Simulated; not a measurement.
**Simulated STM of Pt(111)-(√3×√3)R30°-C, hcp site**

Aim: Tersoff-Hamann images and vacuum spectra of Pt(111)-(√3×√3)R30°-C, hcp site.

Method: plane-wave DFT, PBE, built-in PAW, in the first sound run; inputs show where later runs differ.

Most raw output is cut from this account.

### Step 1. The structure

The cell holds 13 atoms: 12 Pt and 1 C. Cell: a = 4.801 Å, b = 4.801 Å, c = 25.243 Å, α = 90.0°, β = 90.0°, γ = 60.0°. Vacuum lies along c.

### Step 2. Relaxation

The structure is relaxed first, because levels and dipoles at a surface follow the positions of the outer atoms.

The input, input.yaml:

```yaml
crystal:
  lattice:
    - [4.8009998959, 0.0, 0.0]
    - [2.4004999479, 4.1577878734, 0.0]
    - [0.0, 0.0, 25.243292953]
  atoms:
    - { symbol: Pt, position: [0.0, 0.0, 0.3367231057] }
    - { symbol: Pt, position: [0.33333333, 0.33333333, 0.3367231057] }
    - { symbol: Pt, position: [0.66666667, 0.66666667, 0.3367231057] }
    - { symbol: Pt, position: [0.0, 0.66666667, 0.4263791208] }
    - { symbol: Pt, position: [0.33333333, 0.0, 0.4263791208] }
    - { symbol: Pt, position: [0.66666667, 0.33333333, 0.4263791208] }
    - { symbol: Pt, position: [0.0, 0.33333333, 0.5160351359] }
    - { symbol: Pt, position: [0.33333333, 0.66666667, 0.5160351359] }
    - { symbol: Pt, position: [0.66666667, 0.0, 0.5160351359] }
    - { symbol: Pt, position: [0.0, 0.0, 0.6056911511] }
    - { symbol: Pt, position: [0.33333333, 0.33333333, 0.6056911511] }
    - { symbol: Pt, position: [0.66666667, 0.66666667, 0.6056911511] }
    - { symbol: C, position: [0.6666666667, 1.0, 0.6632768943] }
kpoints:
  mp_grid: { grid: [7, 7, 1] }
hamiltonian:
  xc: pbe
scf:
  occupations: { method: fermi_dirac, width: 0.1 }
  convergence: { dr2_threshold: 1.0e-08 }
efield:
  axis: 3
  dipole_correction: true
  ramp_position: 0.97
  ramp_width: 0.06
relax:
  f_tol: 0.015
  max_steps: 90
  constraints: [{ sites: [0, 1, 2, 3, 4, 5] }]
output:
  write_potential: true
  write_density: true
  volumetric_format: npy
```

Launch:

```bash
> dft run input.yaml --threads 4 --pin off --max-ram 6144MiB --backend cpu --events-out ev --progress --plain --runs-dir out
```

Elapsed: 2.9 min, on 4 threads of Arm Neoverse N1, shared host; peak memory 1.6 GiB.

Step by step:

| step | energy less that of the first step (eV) | largest force component (eV/Å) |
| --- | --- | --- |
| 1 | 0.0000 | 3.6348 |
| 2 | -0.8572 | 2.0386 |
| 3 | -1.0116 | 0.9074 |
| 4 | -1.0461 | 0.2470 |
| 5 | -1.0527 | 0.0182 |
| 6 | -1.0528 | 0.0028 |

The run keeps the 6 symmetry operations that it works with, so distortions that break them were not tested.

The atoms that moved most (Å):

| atom | dx | dy | dz | length |
| --- | --- | --- | --- | --- |
| Pt12 | -0.011 | -0.018 | 0.217 | 0.218 |
| Pt11 | -0.011 | 0.018 | 0.217 | 0.218 |
| Pt10 | 0.021 | 0.000 | 0.217 | 0.218 |
| C13 | 0.000 | 0.000 | -0.205 | 0.205 |
| Pt7 | 0.000 | 0.000 | 0.099 | 0.099 |
| Pt8 | 0.000 | 0.000 | 0.099 | 0.099 |
| Pt9 | 0.000 | 0.000 | 0.009 | 0.009 |

This step gave:

```yaml
energy_at_zero_smearing: -150522.4497 eV
work_function_upper_face: 5.748 eV
work_function_lower_face: 5.695 eV
dipole_along_the_normal: -0.005925 e·Å
step_between_the_vacuum_levels: 0.05371 eV
```

The relaxation took 6 steps and lowered the energy by 1.1 eV; the largest force on the free atoms ends at 0.0028 eV/Å.

The work function of the upper face is 5.75 eV.

### Step 3. Band densities for the images

This step: plane-wave DFT, PBE, built-in PAW; Tersoff-Hamann images.

In the Tersoff-Hamann model the current follows the density of the states between the Fermi level and the bias, at the tip's place. That density is a faint tail, so the mesh is dense, empty bands are added and converged tightly, and narrow windows give the spectrum.

The input, input.yaml:

```yaml
crystal:
  lattice:
    - [4.8009998959, 0.0, 0.0]
    - [2.4004999479, 4.1577878734, 0.0]
    - [0.0, 0.0, 25.243292953]
  atoms:
    - { symbol: Pt, position: [-1.7e-09, 0.0, 0.3367231057] }
    - { symbol: Pt, position: [0.333333335, 0.3333333317, 0.3367231057] }
    - { symbol: Pt, position: [0.6666666667, 0.6666666683, 0.3367231057] }
    - { symbol: Pt, position: [0.0, 0.6666666667, 0.4263791208] }
    - { symbol: Pt, position: [0.3333333333, 0.0, 0.4263791208] }
    - { symbol: Pt, position: [0.6666666667, 0.3333333333, 0.4263791208] }
    - { symbol: Pt, position: [0.0, 0.3333333333, 0.5199472668] }
    - { symbol: Pt, position: [0.3333333333, 0.6666666667, 0.5199472668] }
    - { symbol: Pt, position: [0.6666666667, 0.0, 0.5164085457] }
    - { symbol: Pt, position: [0.0044022117, 0.0, 0.6142825117] }
    - { symbol: Pt, position: [0.3289311216, 0.337735545, 0.6142825117] }
    - { symbol: Pt, position: [0.6666666667, 0.662264455, 0.6142825117] }
    - { symbol: C, position: [0.6666666667, 1.0, 0.6551550821] }
kpoints:
  mp_grid: { grid: [18, 18, 1] }
hamiltonian:
  xc: pbe
scf:
  occupations: { method: fermi_dirac, width: 0.05 }
  convergence: { dr2_threshold: 1.0e-09 }
  n_extra_bands: 26
efield:
  axis: 3
  dipole_correction: true
  ramp_position: 0.97
  ramp_width: 0.06
output:
  band_densities:
    - { e_range: [-0.1, 0] }
    - { e_range: [-0.5, 0] }
    - { e_range: [-1.0, 0] }
    - { e_range: [0, 0.1] }
    - { e_range: [0, 0.5] }
    - { e_range: [0, 1.0] }
    - { e_range: [-2.0, -1.8] }
    - { e_range: [-1.8, -1.6] }
    - { e_range: [-1.6, -1.4] }
    - { e_range: [-1.4, -1.2] }
    - { e_range: [-1.2, -1.0] }
    - { e_range: [-1.0, -0.8] }
    - { e_range: [-0.8, -0.6] }
    - { e_range: [-0.6, -0.4] }
    - { e_range: [-0.4, -0.2] }
    - { e_range: [-0.2, 0.0] }
    - { e_range: [0.0, 0.2] }
    - { e_range: [0.2, 0.4] }
    - { e_range: [0.4, 0.6] }
    - { e_range: [0.6, 0.8] }
    - { e_range: [0.8, 1.0] }
    - { e_range: [1.0, 1.2] }
    - { e_range: [1.2, 1.4] }
    - { e_range: [1.4, 1.6] }
    - { e_range: [1.6, 1.8] }
    - { e_range: [1.8, 2.0] }
  band_residual_tolerance: 0.0001
  dos: { projected: true, e_range: [-5, 4] }
  write_potential: true
  write_density: true
  volumetric_format: npy
```

Elapsed: 3.5 min, on 4 threads; peak memory 3.4 GiB.

Numbers from this step:

```
energy at zero smearing        : -150522.4615 eV
work function, upper face      : 5.754 eV
work function, lower face      : 5.722 eV
dipole along the normal        : -0.003530 e·Å
decay constant at -0.1 V       : 1.403 Å⁻¹
decay constant at -0.5 V       : 1.397 Å⁻¹
decay constant at -1 V         : 1.415 Å⁻¹
decay constant at +0.1 V       : 1.325 Å⁻¹
decay constant at +0.5 V       : 1.393 Å⁻¹
decay constant at +1 V         : 1.342 Å⁻¹
step between the vacuum levels : 0.03200 eV
```

Tip height over the top atom over a1 and a2. Constant current at the density 1.636e-06 e/Å^3, sample bias +0.1 V.

Values in Å, 12 rows by 16 columns, each cell a mean:
```
3.00 2.89 2.79 2.74 2.75 2.82 2.94 3.06 3.18 3.25 3.30 3.32 3.31 3.27 3.21 3.12
3.02 2.91 2.81 2.74 2.71 2.75 2.84 2.95 3.08 3.17 3.23 3.27 3.27 3.25 3.21 3.13
3.00 2.91 2.81 2.73 2.69 2.68 2.72 2.81 2.92 3.01 3.09 3.15 3.17 3.17 3.14 3.09
2.95 2.87 2.79 2.73 2.68 2.66 2.67 2.72 2.80 2.88 2.96 3.01 3.05 3.07 3.05 3.02
2.85 2.80 2.76 2.72 2.70 2.68 2.68 2.68 2.71 2.75 2.80 2.85 2.88 2.90 2.90 2.89
2.77 2.75 2.74 2.74 2.74 2.74 2.74 2.74 2.73 2.73 2.74 2.76 2.77 2.79 2.79 2.78
2.69 2.70 2.73 2.77 2.81 2.84 2.87 2.87 2.86 2.84 2.80 2.77 2.74 2.71 2.70 2.69
2.66 2.68 2.72 2.79 2.86 2.92 2.97 3.00 3.00 2.98 2.93 2.88 2.81 2.75 2.70 2.67
2.68 2.68 2.72 2.80 2.89 2.99 3.06 3.12 3.15 3.15 3.12 3.06 2.98 2.89 2.80 2.73
2.74 2.70 2.72 2.79 2.89 3.00 3.10 3.18 3.23 3.24 3.23 3.19 3.12 3.03 2.93 2.83
2.84 2.76 2.73 2.76 2.85 2.98 3.09 3.19 3.26 3.30 3.31 3.29 3.25 3.17 3.08 2.97
2.93 2.82 2.76 2.75 2.81 2.92 3.04 3.16 3.25 3.30 3.33 3.33 3.30 3.24 3.16 3.06
```
Columns: a1 from 0 to 0.944; rows upwards: a2 from 0 to 0.944.

Tip height over the top atom over a1 and a2. Constant current at the density 1.590e-07 e/Å^3, sample bias +0.5 V.

Values in Å, 12 rows by 16 columns, each cell a mean:
```
4.51 4.45 4.40 4.37 4.38 4.42 4.48 4.55 4.62 4.67 4.70 4.71 4.70 4.68 4.64 4.58
4.53 4.47 4.41 4.37 4.36 4.38 4.43 4.49 4.56 4.61 4.65 4.67 4.68 4.67 4.64 4.59
4.52 4.46 4.41 4.37 4.35 4.34 4.37 4.41 4.47 4.52 4.57 4.60 4.62 4.62 4.60 4.57
4.49 4.45 4.40 4.37 4.34 4.33 4.34 4.36 4.40 4.45 4.49 4.52 4.54 4.55 4.55 4.52
4.43 4.41 4.39 4.37 4.35 4.34 4.34 4.35 4.36 4.38 4.40 4.43 4.45 4.46 4.46 4.45
4.39 4.38 4.38 4.37 4.37 4.37 4.37 4.37 4.37 4.37 4.38 4.38 4.39 4.40 4.40 4.40
4.35 4.35 4.37 4.38 4.41 4.43 4.44 4.45 4.44 4.43 4.41 4.39 4.37 4.36 4.35 4.35
4.33 4.34 4.36 4.40 4.43 4.47 4.50 4.51 4.52 4.50 4.48 4.45 4.41 4.38 4.35 4.34
4.34 4.34 4.36 4.40 4.45 4.51 4.55 4.58 4.60 4.60 4.58 4.55 4.51 4.46 4.41 4.37
4.37 4.35 4.36 4.40 4.46 4.52 4.57 4.62 4.65 4.66 4.65 4.63 4.59 4.53 4.48 4.42
4.43 4.38 4.37 4.39 4.44 4.50 4.57 4.63 4.67 4.70 4.70 4.69 4.66 4.62 4.56 4.49
4.47 4.42 4.38 4.38 4.41 4.47 4.54 4.61 4.66 4.70 4.72 4.72 4.70 4.66 4.61 4.55
```
Columns: a1 from 0 to 0.944; rows upwards: a2 from 0 to 0.944.

Tip height over the top atom over a1 and a2. Constant current at the density 2.488e-08 e/Å^3, sample bias -0.1 V.

Values in Å, 12 rows by 16 columns, each cell a mean:
```
4.52 4.46 4.41 4.39 4.39 4.43 4.49 4.55 4.61 4.65 4.68 4.69 4.69 4.67 4.63 4.58
4.53 4.47 4.42 4.38 4.37 4.39 4.44 4.49 4.56 4.61 4.64 4.66 4.67 4.66 4.63 4.59
4.52 4.47 4.42 4.38 4.35 4.35 4.38 4.42 4.47 4.52 4.57 4.59 4.61 4.61 4.59 4.57
4.49 4.45 4.41 4.38 4.35 4.34 4.34 4.37 4.41 4.45 4.49 4.52 4.54 4.55 4.55 4.53
4.44 4.42 4.40 4.38 4.36 4.35 4.35 4.35 4.37 4.39 4.41 4.44 4.46 4.47 4.47 4.46
4.40 4.39 4.39 4.38 4.38 4.38 4.38 4.38 4.38 4.38 4.39 4.39 4.40 4.41 4.41 4.41
4.36 4.36 4.38 4.40 4.42 4.44 4.45 4.45 4.45 4.44 4.42 4.40 4.39 4.37 4.36 4.35
4.34 4.35 4.37 4.41 4.44 4.48 4.50 4.52 4.52 4.51 4.49 4.46 4.42 4.39 4.36 4.34
4.35 4.35 4.37 4.41 4.46 4.51 4.55 4.58 4.60 4.60 4.58 4.55 4.51 4.46 4.42 4.37
4.38 4.36 4.37 4.41 4.46 4.52 4.57 4.61 4.64 4.65 4.64 4.62 4.58 4.53 4.48 4.43
4.44 4.40 4.38 4.40 4.45 4.51 4.57 4.62 4.66 4.68 4.69 4.68 4.65 4.61 4.56 4.50
4.48 4.43 4.39 4.39 4.42 4.48 4.54 4.60 4.65 4.69 4.70 4.70 4.68 4.65 4.60 4.55
```
Columns: a1 from 0 to 0.944; rows upwards: a2 from 0 to 0.944.

Tip height over the top atom over a1 and a2. Constant current at the density 2.007e-07 e/Å^3, sample bias -0.5 V.

Ten even steps from '0' (4.30 Å) to '9' (4.73 Å):
```
532112356789999876
542111245688999886
542100124567888876
542100012456778776
542100001245666665
432100000123455555
322100000012334444
221110000011122222
111111111111111111
001112222222111000
000123344443221000
000123455555432100
000124566666554210
000124567787765421
100124567888876542
211124568899988654
321123567899998765
431112457899999876
```
Columns: a1 from 0 to 0.944; rows upwards: a2 from 0 to 0.944.

Density over a1 and a2. Constant height 4.5 Å over the top atom, sample bias -0.1 V.

Ten even steps from '_' (1.60 × 1e-8 e/Å³) to '@' (4.59 × 1e-8 e/Å³):
```
--::..____..::--==**##@@@@@@@@##**==
--::..______..::--++**##%%@@%%##**++
--::..________..::--++**########**++
--::..__________..::--==++******++==
--::..____________..::--====++++====
::::..______________..::::----------
::....________________....::::::::::
....____________________............
____________________________________
________................____________
________....::::::::::::....________
________..::::----------::::..______
________..::--====++++====--::..____
________..::--==++******++==--::..__
________..::--++**########**++--::..
..______..::--++**##%%@@%%##**++--::
::..____..::--==**##@@@@@@@@##**==--
::....____..::==++##%%@@@@@@%%##++==
```
Columns: a1 from 0 to 0.944; rows upwards: a2 from 0 to 0.944.

Local density of states 4 A over the top atom against energy, zero at the Fermi level; values in e/(Å³ eV):

| energy (eV) | mean over the cell | over C (atom 13) | over Pt (atom 10) |
| --- | --- | --- | --- |
| -1.90 | 3.0e-7 | 6.4e-7 | 2.9e-7 |
| -1.70 | 1.0e-6 | 2.0e-6 | 9.8e-7 |
| -1.50 | 6.9e-7 | 1.1e-6 | 6.9e-7 |
| -1.30 | 6.6e-7 | 8.7e-7 | 6.8e-7 |
| -1.10 | 1.0e-6 | 1.9e-6 | 1.0e-6 |
| -0.90 | 7.2e-7 | 1.4e-6 | 7.2e-7 |
| -0.70 | 6.9e-7 | 1.5e-6 | 6.9e-7 |
| -0.50 | 1.2e-6 | 1.8e-6 | 1.2e-6 |
| -0.30 | 2.1e-6 | 4.9e-6 | 2.0e-6 |
| -0.10 | 1.3e-6 | 2.9e-6 | 1.3e-6 |
| -0.05 | 1.0e-6 | 2.1e-6 | 9.9e-7 |
| 0.05 | 1.1e-6 | 2.3e-6 | 1.1e-6 |
| 0.10 | 1.4e-6 | 3.3e-6 | 1.3e-6 |
| 0.30 | 1.3e-6 | 2.2e-6 | 1.3e-6 |
| 0.50 | 1.4e-6 | 4.0e-6 | 1.3e-6 |
| 0.70 | 3.5e-6 | 5.6e-6 | 3.4e-6 |
| 0.90 | 2.5e-6 | 5.9e-6 | 2.4e-6 |
| 1.10 | 3.5e-6 | 8.4e-6 | 3.3e-6 |
| 1.30 | 2.3e-6 | 3.9e-6 | 2.3e-6 |
| 1.50 | 1.9e-6 | 2.4e-6 | 2.0e-6 |
| 1.70 | 2.9e-6 | 6.1e-6 | 2.9e-6 |
| 1.90 | 3.7e-6 | 9.5e-6 | 3.5e-6 |

States from 0 to 1 eV. Planar mean of the window's density against height over the top atom:

| height over the top atom (Å) | planar mean of the window's density (e/Å³) |
| --- | --- |
| 1.50 | 0.00170 |
| 1.75 | 8.7e-4 |
| 2.00 | 4.5e-4 |
| 2.25 | 2.3e-4 |
| 2.50 | 1.2e-4 |
| 2.75 | 5.9e-5 |
| 3.00 | 3.0e-5 |
| 3.25 | 1.5e-5 |
| 3.50 | 7.8e-6 |
| 3.75 | 4.0e-6 |
| 4.00 | 2.0e-6 |
| 4.25 | 1.0e-6 |
| 4.50 | 5.3e-7 |
| 4.75 | 2.7e-7 |
| 5.00 | 1.4e-7 |
| 5.25 | 7.3e-8 |
| 5.50 | 3.8e-8 |
| 5.75 | 2.0e-8 |
| 6.00 | 1.0e-8 |
| 6.25 | 5.4e-9 |
| 6.50 | 2.8e-9 |
| 6.75 | 1.5e-9 |
| 7.00 | 7.7e-10 |

Projected DOS per atom over height of the atomic layer and energy from the Fermi level. Layers: Pt3 Pt3 Pt3 Pt3 C from below.

Values in states/eV, 22 rows by 5 columns, each cell a mean:
```
0.09 0.10 0.11 0.13 0.15
0.18 0.18 0.16 0.23 0.43
0.20 0.24 0.20 0.32 0.60
0.20 0.20 0.20 0.27 0.64
0.29 0.31 0.24 0.20 0.55
0.22 0.20 0.23 0.35 0.78
0.29 0.24 0.30 0.40 0.83
0.31 0.26 0.27 0.41 0.69
0.65 0.43 0.50 0.34 0.41
1.55 1.90 1.45 0.60 0.36
2.17 1.97 1.83 1.06 0.40
1.51 1.24 1.29 1.04 0.28
1.74 1.17 1.31 1.58 0.25
1.84 1.20 1.57 1.39 0.29
1.53 0.90 1.47 1.26 0.29
1.62 1.00 1.09 1.67 0.30
2.09 1.42 1.48 1.50 0.32
2.27 1.83 1.72 1.54 0.28
1.92 1.82 1.75 1.97 0.44
1.03 1.56 1.64 1.47 0.27
0.98 1.27 1.50 1.27 0.40
1.03 1.03 1.21 1.23 0.50
```
Columns: height of the atomic layer (Å) from 8.5 to 16.5 (not evenly spaced); rows upwards: energy from the Fermi level (eV) from -4.97 to 3.92.

Band density in the ca plane at fractional y = 0.000, with atoms of Pt and C within 0.2 Å of it.

Ten steps, logarithmic in the rise over the least value, from '0' (0.00 Å⁻³) to '9' (0.11 Å⁻³), each cell a mean:
```
99985111110012221025774311000000000000000000
88774112210145654125764211100000000000000000
55442012210367886313442233210000000000000000
22210001111589997410112355310000000000000000
11110011111589987410012355310000000000000000
22211234552378886310111233210000000000000000
12211477885146654200100111100000000000000000
11111589996222221000100000000000000000000000
11112589986201110000000000000000000000000000
23321599986201111001233110000000000000000000
66762478764111111012465310000000000000000000
88984144432001111124587420000000000000000000
89985101110001110024574311000000000000000000
```
Columns run along c (16.0 Å, from fractional 0.32 to 0.95 of the cell), rows up along a (4.8 Å). Atoms in or near the plane, at fractional coordinates: Pt at (0.34, 0.00), Pt at (0.43, 0.33), Pt at (0.52, 0.67), Pt at (0.61, 0.00), C at (0.66, 0.67).

(Continued in part 2 of 2.)

[Logs are printed without paths, hosts, clocks, repeated set-up lines and the standing remarks that a program may print on its own settings, such as how far it seeks lower states.]

[Hosts, paths, dates, database ids (printed as entryN), source tags and the programs' standing remarks are cut or masked in the printed files.]
